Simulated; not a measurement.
Computed results, one entry a study.

```json
{"subject": "KF (model cell, started as layered BN type): the cell at rest", "lattice_ang": [[4.5488, -0.0, 0.0], [-2.2744, 3.9394, 0.0], [0.0, 0.0, 5.3731]], "atoms": [["K", 0.3333, 0.6667, 0.25], ["K", 0.6667, 0.3333, 0.75], ["F", 0.6667, 0.3333, 0.25], ["F", 0.3333, 0.6667, 0.75]], "method": "DFT PBE, scalar-relativistic, plane waves, PAW", "program": "unnamed code", "settings_of_one_run": "cutoff 420 eV, 6×6×4 k-mesh, fixed occupations", "cost": "3 runs, 12 s in all on 4 threads of Arm Neoverse V1, shared host (the runs of this entry)", "notes": "The structure was built from a prototype and need not be the compound’s stable phase. The starting cell was built on a prototype and not taken from a measurement, so the phase need not exist.", "results": {"space_group_after_relaxation_within_0p01_a": "P6_3/mmc", "lattice_constant_a": "4.549 Å", "lattice_constant_b": "4.549 Å", "lattice_constant_c": "5.373 Å", "volume_per_atom": "24.1 Å³", "gap_on_the_k_mesh": "5.24 eV"}}
```

[Logs are printed without paths, hosts, clocks, repeated set-up lines and the standing remarks that a program may print on its own settings, such as how far it seeks lower states.]

[Hosts, paths, dates, database ids (printed as entryN), source tags and the programs' standing remarks are cut or masked in the printed files.]
